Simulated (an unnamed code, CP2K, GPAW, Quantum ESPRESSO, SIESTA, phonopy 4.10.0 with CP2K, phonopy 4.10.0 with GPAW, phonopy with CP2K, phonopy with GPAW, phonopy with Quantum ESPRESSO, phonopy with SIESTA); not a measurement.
# HfPb (Pm-3m): zone-centre modes from displaced atoms, part 2 of 2

Is this structure of HfPb (Pm-3m) stable at the zone centre, and do the programs agree?

Quantum ESPRESSO 7.5; DFT PBE, plane waves, GBRV ultrasoft pseudopotentials (first level; the others are named where they enter).

So far, highest optical zone-centre mode (no LO-TO term) (cm⁻¹): step 5 (from forces to phonons, Quantum ESPRESSO PBE (own cell)) 111.

The structure was built from a prototype and need not be the compound's stable phase.

## (8) From forces to phonons, CP2K PBE DZVP-MOLOPT-SR-GTH (own cell)

Level of this step: DFT PBE, Gaussian and plane waves, DZVP-MOLOPT-SR-GTH basis, GTH pseudopotentials (phonopy 4.10.0 with CP2K).

Contents of phonons.py:

```python
import numpy as np
import phonopy

ph = phonopy.load('phonopy_disp.yaml', produce_fc=False, is_nac=False)
f = np.load('forces.npy')
ph.forces = f - f.mean(axis=1, keepdims=True)
ph.produce_force_constants()
ph.symmetrize_force_constants()
ph.run_qpoints([[0, 0, 0]])
print('THz', np.round(ph.qpoints.frequencies[0], 3))
ph.set_irreps([0, 0, 0], degeneracy_tolerance=0.05)
ph.show_irreps()
```

Started as:

```sh
> python phonons.py
```

What it wrote:

```text
THz [-0.     0.     0.     2.964  2.964  2.964]

-------------------------------
  Irreducible representations
-------------------------------
q-point: [0. 0. 0.]
Point group: m-3m
Point group at q-point: m-3m

Original rotation matrices:

     1         2         3         4         5         6
 --------  --------  --------  --------  --------  --------
  1  0  0  -1  0  0   0 -1  0   0  1  0  -1  0  0   1  0  0
  0  1  0   0 -1  0   1  0  0  -1  0  0   0 -1  0   0  1  0
  0  0  1   0  0 -1   0  0  1   0  0 -1   0  0  1   0  0 -1

     7         8         9        10        11        12
 --------  --------  --------  --------  --------  --------
  0  1  0   0 -1  0   1  0  0  -1  0  0   0 -1  0   0  1  0
 -1  0  0   1  0  0   0 -1  0   0  1  0  -1  0  0   1  0  0
  0  0  1   0  0 -1   0  0 -1   0  0  1   0  0 -1   0  0  1

    13        14        15        16        17        18
 --------  --------  --------  --------  --------  --------
 -1  0  0   1  0  0   0  1  0   0 -1  0   0  0  1   0  0 -1
  0  1  0   0 -1  0   1  0  0  -1  0  0   1  0  0  -1  0  0
  0  0 -1   0  0  1   0  0 -1   0  0  1   0  1  0   0 -1  0

    19        20        21        22        23        24
 --------  --------  --------  --------  --------  --------
  0  0  1   0  0 -1   0  0  1   0  0 -1   0  0  1   0  0 -1
  0 -1  0   0  1  0  -1  0  0   1  0  0   0  1  0   0 -1  0
  1  0  0  -1  0  0   0 -1  0   0  1  0  -1  0  0   1  0  0

    25        26        27        28        29        30
 --------  --------  --------  --------  --------  --------
  0  0 -1   0  0  1   0  0 -1   0  0  1   0  0 -1   0  0  1
  1  0  0  -1  0  0   0 -1  0   0  1  0  -1  0  0   1  0  0
  0 -1  0   0  1  0  -1  0  0   1  0  0   0  1  0   0 -1  0

    31        32        33        34        35        36
 --------  --------  --------  --------  --------  --------
  0  0 -1   0  0  1   0  1  0   0 -1  0   1  0  0  -1  0  0
[...]
37        38        39        40        41        42
 --------  --------  --------  --------  --------  --------
[...]
43        44        45        46        47        48
 --------  --------  --------  --------  --------  --------
[...]
Transformation matrix:

 1.000  0.000  0.000
 0.000  1.000  0.000
 0.000  0.000  1.000

Rotation matrices after transformation matrix:

     E         i        C4        S4       C4^2       sgh
 --------  --------  --------  --------  --------  --------
[...]
C4        S4       C4^2       sgh       C2        sgd
 --------  --------  --------  --------  --------  --------
[...]
C4^2       sgh       C2        sgd       C3        S6
 --------  --------  --------  --------  --------  --------
[...]
C2        sgd       C3        S6        C4        S4
 --------  --------  --------  --------  --------  --------
[...]
C3        S6        C2        sgd       C3        S6
 --------  --------  --------  --------  --------  --------
[...]
C4        S4        C3        S6        C4        S4
 --------  --------  --------  --------  --------  --------
[...]
0  1  0   0 -1  0   0  0  1   0  0 -1   0  0  1   0  0 -1
  1  0  0  -1  0  0   1  0  0  -1  0  0   0 -1  0   0  1  0

    C3        S6        C2        sgd       C3        S6
 --------  --------  --------  --------  --------  --------
  0 -1  0   0  1  0  -1  0  0   1  0  0   0 -1  0   0  1  0
  0  0  1   0  0 -1   0  0  1   0  0 -1   0  0 -1   0  0  1
 -1  0  0   1  0  0   0  1  0   0 -1  0   1  0  0  -1  0  0

    C2        sgd       C3        S6        C4        S4
 --------  --------  --------  --------  --------  --------
 -1  0  0   1  0  0   0  1  0   0 -1  0   1  0  0  -1  0  0
  0  0 -1   0  0  1   0  0 -1   0  0  1   0  0 -1   0  0  1
  0 -1  0   0  1  0  -1  0  0   1  0  0   0  1  0   0 -1  0

Character table:

  1 (  -0.000): T1u
    ( 3,   0.0) ( 3, 180.0) ( 1,   0.0) ( 1, 180.0) ( 1, 180.0) ( 1,   0.0)
    ( 1,   0.0) ( 1, 180.0) ( 1, 180.0) ( 1,   0.0) ( 1, 180.0) ( 1,   0.0)
    ( 1, 180.0) ( 1,   0.0) ( 1, 180.0) ( 1,   0.0) ( 0,   0.0) ( 0,   0.0)
    ( 1, 180.0) ( 1,   0.0) ( 0,   0.0) ( 0,   0.0) ( 1,   0.0) ( 1, 180.0)
    ( 0,   0.0) ( 0,   0.0) ( 1, 180.0) ( 1,   0.0) ( 0,   0.0) ( 0,   0.0)
    ( 1,   0.0) ( 1, 180.0) ( 0,   0.0) ( 0,   0.0) ( 1,   0.0) ( 1, 180.0)
    ( 0,   0.0) ( 0,   0.0) ( 1, 180.0) ( 1,   0.0) ( 0,   0.0) ( 0,   0.0)
    ( 1, 180.0) ( 1,   0.0) ( 0,   0.0) ( 0,   0.0) ( 1,   0.0) ( 1, 180.0)

  4 (   2.964): T1u
    ( 3,   0.0) ( 3, 180.0) ( 1,   0.0) ( 1, 180.0) ( 1, 180.0) ( 1,   0.0)
    ( 1,   0.0) ( 1, 180.0) ( 1, 180.0) ( 1,   0.0) ( 1, 180.0) ( 1,   0.0)
    ( 1, 180.0) ( 1,   0.0) ( 1, 180.0) ( 1,   0.0) ( 0,   0.0) ( 0,   0.0)
    ( 1, 180.0) ( 1,   0.0) ( 0,   0.0) ( 0,   0.0) ( 1,   0.0) ( 1, 180.0)
    ( 0,   0.0) ( 0,   0.0) ( 1, 180.0) ( 1,   0.0) ( 0,   0.0) ( 0,   0.0)
    ( 1,   0.0) ( 1, 180.0) ( 0,   0.0) ( 0,   0.0) ( 1,   0.0) ( 1, 180.0)
    ( 0,   0.0) ( 0,   0.0) ( 1, 180.0) ( 1,   0.0) ( 0,   0.0) ( 0,   0.0)
    ( 1, 180.0) ( 1,   0.0) ( 0,   0.0) ( 0,   0.0) ( 1,   0.0) ( 1, 180.0)
```

Worked out from the results:

```
highest optical zone-centre mode (no LO-TO term) : 98.88 cm⁻¹
lowest optical zone-centre mode                  : 98.88 cm⁻¹
```

No LO-TO term; unit eigenvectors of the mass-weighted matrix. Modes at Γ, with each element's share of the kinetic energy:

```tsv
mode	frequency (cm⁻¹)	symmetry	Hf %	Pb %
1	0.0	T1u	46	54
2	0.0	T1u	46	54
3	0.0	T1u	46	54
4	98.9	T1u	54	46
5	98.9	T1u	54	46
6	98.9	T1u	54	46
```

The highest optical mode goes from 111 cm⁻¹ in the first level to 99 cm⁻¹, in a cell 1.7 % larger, which alone would push it that way.

## (9) The two compared: Quantum ESPRESSO PBE GBRV ultrasoft 40 (own cell) and CP2K PBE DZVP-MOLOPT-SR-GTH 800 (own cell)

Both runs label their modes, so like is set beside like.

Numbers from this step:

```yaml
root_mean_square_difference: 12.42 cm⁻¹
largest_difference: 12.42 cm⁻¹
```

Optical modes, paired by symmetry label. Frequencies side by side, by row:

```tsv
q (reciprocal lattice)	mode	Quantum ESPRESSO PBE GBRV ultrasoft 40 (own cell) (cm⁻¹)	CP2K PBE DZVP-MOLOPT-SR-GTH 800 (own cell) (cm⁻¹)
0 0 0	4	111.3	98.88
0 0 0	5	111.3	98.88
0 0 0	6	111.3	98.88
```

The largest difference on the solved modes is 12.4 cm⁻¹, 11 % of the first level's highest frequency, on a mode that goes from 111 to 99 cm⁻¹. With one functional a miss of this size is no scatter between programs: it points to the atomic-orbital basis or the pseudopotentials of the second run.

## (10) Forces on displaced atoms, GPAW PBE dzp

Atomic orbitals (dzp) on a grid make a smaller and less complete basis than plane waves.

This step: DFT PBE, scalar-relativistic, numerical atomic orbitals (dzp), GPAW PAW setups (GPAW 26.7.0).

Contents of forces.py:

```python
import os
import numpy as np
from ase.io import read, write
from gpaw import GPAW, FermiDirac
from glob import glob
from ase.parallel import parprint, world

def calculator(label):
    return GPAW(mode='lcao', basis='dzp', h=0.14, xc='PBE', kpts={'size': (12, 12, 12), 'gamma': True},
                occupations=FermiDirac(0.1), convergence={'density': 1e-7}, maxiter=200, txt=label + '.txt')

forces = []
for name in sorted(glob('POSCAR-*')):
    atoms = read(name, format='vasp')
    atoms.calc = calculator(name.replace('POSCAR', 'disp'))
    forces.append(atoms.get_forces())
    parprint(name, 'energy', round(atoms.get_potential_energy(), 6), 'eV  largest force', round(float(abs(forces[-1]).max()), 5), 'eV/A', flush=True)
if world.rank == 0:
    np.save('forces.npy', np.array(forces))
```

Contents of POSCAR:

```
Hf Pb
 1.0000000000000000
     3.6273068999999998    0.0000000000000000    0.0000000000000000
     0.0000000000000000    3.6273068999999998    0.0000000000000000
     0.0000000000000000    0.0000000000000000    3.6273068999999998
 Hf  Pb 
   1   1
Direct
  0.0000000000000000  0.0000000000000000  0.0000000000000000
  0.5000000000000000  0.5000000000000000  0.5000000000000000
```

Contents of displace.py:

```python
import phonopy
from phonopy.interface.calculator import read_crystal_structure, write_supercells_with_displacements

cell, info = read_crystal_structure('POSCAR', interface_mode='vasp')
ph = phonopy.Phonopy(cell, supercell_matrix=[1, 1, 1], primitive_matrix='P')
ph.generate_displacements(distance=0.01)
write_supercells_with_displacements('vasp', ph.supercell, ph.supercells_with_displacements)
ph.save('phonopy_disp.yaml')
print(len(ph.supercells_with_displacements), 'displaced supercells of', len(ph.supercell), 'atoms')
```

Started as:

```sh
> python displace.py
> mpirun -n 4 gpaw python forces.py
```

What it wrote:

```text
POSCAR-001 energy -10.185115 eV  largest force 0.04647 eV/A
POSCAR-002 energy -10.185049 eV  largest force 0.0555 eV/A
```

Numbers from this step:

```yaml
net_force_left_over_by_displaced_cell: 0.00326, 0.00903 eV/Å
```

The largest force components lie between 0.046 and 0.056 eV/Å. The forces don't sum to zero: up to 0.0090 eV/Å is left over, a ripple of the grid that the frequencies inherit.

## (11) From forces to phonons, GPAW PBE dzp

phonons.py is that of step 8.

Started as:

```sh
> python phonons.py
```

What it wrote:

```text
THz [-0.    -0.    -0.     3.495  3.495  3.495]

-------------------------------
  Irreducible representations
-------------------------------
q-point: [0. 0. 0.]
Point group: m-3m
Point group at q-point: m-3m

Original rotation matrices:

     1         2         3         4         5         6
 --------  --------  --------  --------  --------  --------
  1  0  0  -1  0  0   0 -1  0   0  1  0  -1  0  0   1  0  0
  0  1  0   0 -1  0   1  0  0  -1  0  0   0 -1  0   0  1  0
  0  0  1   0  0 -1   0  0  1   0  0 -1   0  0  1   0  0 -1

     7         8         9        10        11        12
 --------  --------  --------  --------  --------  --------
[...]
13        14        15        16        17        18
 --------  --------  --------  --------  --------  --------
[...]
37        38        39        40        41        42
[...]
43        44        45        46        47        48
[...]
Transformation matrix:

 1.000  0.000  0.000
 0.000  1.000  0.000
 0.000  0.000  1.000

[...]
C4        S4       C4^2       sgh       C2        sgd
[...]
C4^2       sgh       C2        sgd       C3        S6
[...]
C2        sgd       C3        S6        C4        S4
[...]
C3        S6        C2        sgd       C3        S6
[...]
C4        S4        C3        S6        C4        S4
[...]
C3        S6        C2        sgd       C3        S6
 --------  --------  --------  --------  --------  --------
[...]
C2        sgd       C3        S6        C4        S4
 --------  --------  --------  --------  --------  --------
[...]
0  0 -1   0  0  1   0  0 -1   0  0  1   0  0 -1   0  0  1
  0 -1  0   0  1  0  -1  0  0   1  0  0   0  1  0   0 -1  0

Character table:

  1 (   0.000): T1u
    ( 3,   0.0) ( 3, 180.0) ( 1,   0.0) ( 1, 180.0) ( 1, 180.0) ( 1,   0.0)
    ( 1,   0.0) ( 1, 180.0) ( 1, 180.0) ( 1,   0.0) ( 1, 180.0) ( 1,   0.0)
    ( 1, 180.0) ( 1,   0.0) ( 1, 180.0) ( 1,   0.0) ( 0,   0.0) ( 0,   0.0)
[...]
4 (   3.495): T1u
[...]
( 0,   0.0) ( 0,   0.0) ( 1, 180.0) ( 1,   0.0) ( 0,   0.0) ( 0,   0.0)
    ( 1, 180.0) ( 1,   0.0) ( 0,   0.0) ( 0,   0.0) ( 1,   0.0) ( 1, 180.0)
```

Numbers from this step:

* highest optical zone-centre mode (no LO-TO term): 116.6 cm⁻¹
* lowest optical zone-centre mode: 116.6 cm⁻¹

No LO-TO term; unit eigenvectors of the mass-weighted matrix. The modes at Γ (shares of kinetic energy by element, %):

```tsv
mode	frequency (cm⁻¹)	symmetry	Hf %	Pb %
1	0.0	T1u	46	54
2	0.0	T1u	46	54
3	0.0	T1u	46	54
4	116.6	T1u	54	46
5	116.6	T1u	54	46
6	116.6	T1u	54	46
```

The highest optical mode goes from 111 cm⁻¹ in the first level to 117 cm⁻¹ in the same cell.

## (12) The two compared: Quantum ESPRESSO PBE GBRV ultrasoft 40 (own cell) and GPAW PBE dzp

Worked out from the results:

```yaml
root_mean_square_difference: 5.27 cm⁻¹
largest_difference: 5.27 cm⁻¹
```

Optical modes, paired by symmetry label. Frequencies side by side, by row:

```tsv
q (reciprocal lattice)	mode	Quantum ESPRESSO PBE GBRV ultrasoft 40 (own cell) (cm⁻¹)	GPAW PBE dzp (cm⁻¹)
0 0 0	4	111.3	116.6
0 0 0	5	111.3	116.6
0 0 0	6	111.3	116.6
```

The largest difference on the solved modes is 5.3 cm⁻¹, 4.7 % of the first level's highest frequency, on a mode that goes from 111 to 117 cm⁻¹.

## (13) All levels side by side

Results are set side by side.

Optical modes at the zone centre, no LO-TO term. Levels:

```tsv
level	volume (Å³/atom)	highest (cm⁻¹)	median (cm⁻¹)	lowest optical (cm⁻¹)	imaginary modes
Quantum ESPRESSO PBE GBRV ultrasoft 40 (own cell)	23.86	111.3	111.3	111.3	0
CP2K PBE DZVP-MOLOPT-SR-GTH 800 (own cell)	24.27	98.9	98.9	98.9	0
GPAW PBE dzp	23.86	116.6	116.6	116.6	0
```

The highest mode spans 98.9 to 116.6 cm⁻¹ over the rows.

## (14) Summary of results

```json
{"space group after relaxation": "Pm-3m", "highest and lowest optical mode, Quantum ESPRESSO PBE GBRV ultrasoft 40 (own cell)": "111 and 111 cm⁻¹", "highest and lowest optical mode, CP2K PBE DZVP-MOLOPT-SR-GTH 800 (own cell)": "99 and 99 cm⁻¹", "highest and lowest optical mode, GPAW PBE dzp": "117 and 117 cm⁻¹", "highest optical zone-centre mode (no LO-TO term) (first level)": "111.3 cm⁻¹"}
```

What this shows: With Quantum ESPRESSO PBE the optical modes of HfPb at the zone centre lie at 111 cm⁻¹, so it is stable at Γ. In the first level's cell, GPAW PBE dzp misses Quantum ESPRESSO PBE GBRV ultrasoft 40 by 4.7 % of its highest frequency (root mean square). Each in its own relaxed cell, CP2K PBE DZVP-MOLOPT-SR-GTH 800 misses Quantum ESPRESSO PBE GBRV ultrasoft 40 by 11 % of its highest frequency (root mean square). CP2K PBE DZVP-MOLOPT-SR-GTH 800 (own cell) and GPAW PBE dzp stand 16 % apart by the same measure. The forces of GPAW PBE dzp don't sum to zero, a ripple of the grid, which takes part in the differences above. Run on this crystal but set aside and not shown: SIESTA PBE DZP (a faulty published potential; it missed the first level by 0.072 % in the root mean square). No row of the table has an imaginary mode at the zone centre; other wavevectors were not solved. Left out of this account: PBE with numerical atomic orbitals (DZP), PseudoDojo NC converted to PSML, since a potential file or the pair correction is known to be faulty here. What is said of the levels holds for those shown. These are harmonic frequencies at zero temperature: anharmonic shifts and linewidths and thermal expansion are left out. Spin-orbit coupling is left out, which can matter for the heavy elements here. In a metal the frequencies hang on the k mesh and the smearing, most of all near Kohn anomalies. The structure is a hypothetical one, built on a prototype. The electrons are smeared by 0.0999611 and 0.1 eV in the forces, which acts like an electron temperature; in a metal or semimetal, modes can move by several per cent with it and with the k mesh.

[Host names and launcher messages were left out of these logs when they were recorded.]

[Logs are printed without paths, hosts, clocks, repeated set-up lines and the standing remarks that a program may print on its own settings, such as how far it seeks lower states.]

[Hosts, paths, dates, database ids (printed as entryN), source tags and the programs' standing remarks are cut or masked in the printed files.]
